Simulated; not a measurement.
# A thicker film of BN (110) from two thinner ones

In a field along its normal an insulating film takes a dipole p. Written as a length, p/(ε₀AE), it should grow by 1 − 1/ε for each ångström added.

How it was computed: unnamed code, plane waves with PAW datasets (the program's set soft_2), PBEsol; zincblende films relaxed at a bulk in-plane lattice constant near the measured one, then held in weak fields of both signs with a dipole correction (A is the cell's area, E the outer field).

```
     run  distance between the outer atoms (Å)  p/(ε₀AE) (Å)
 5 units                                 5.093         5.810
 8 units                                 8.907         8.825
12 units                                14.003             ?
```

**Question.** What value belongs in the row marked “?”, and how far can the other rows tell?

Two rows fix a line: slope = (8.825 − 5.810) / (8.907 − 5.093) = 0.7905, intercept 1.7840. That slope means ε = 1/(1 − 0.7905) = 4.77. At 14.003 it gives 0.7905 × 14.003 + 1.7840 = 12.853 Å, beyond the rows fitted. Rounding of the rows alone allows about ±0.003 Å there; two rows can't show whether the line holds.

The run itself gives 12.813 Å: a miss of −0.040 Å, or 0.3 % of the value. The length is met to within 1 %, though ε is more sensitive than the length: the two thickest films give ε = 4.60.

Caveats: This is the electronic response alone. A unit is one step of the cut along the normal (a plane, a pair of planes or a cell), and the layers relax along it, away from their bulk spacing where the functional's lattice constant differs from the one held.

Wall times in the study that this comes from, which may hold more runs than are used here (PBEsol, BN, k-mesh 10×8×1, cutoff 420 eV), all on 4 threads of Arm Neoverse V2, shared host:

| run | atoms | runs | wall time |
| --- | --- | --- | --- |
| relaxation of atoms | 10 | 3 | 15 to 23 s each |
| SCF | 10 | 3 | 5.6 to 6.4 s each |
| relaxation of atoms | 16 | 1 | 48 s |
| SCF | 16 | 3 | 12 to 14 s each |
| relaxation of atoms | 24 | 3 | 67 s to 1.7 min each |
| SCF and DOS | 24 | 1 | 30 s |
| SCF | 24 | 2 | 33 s each |

[Logs are printed without paths, hosts, clocks, repeated set-up lines and the standing remarks that a program may print on its own settings, such as how far it seeks lower states.]
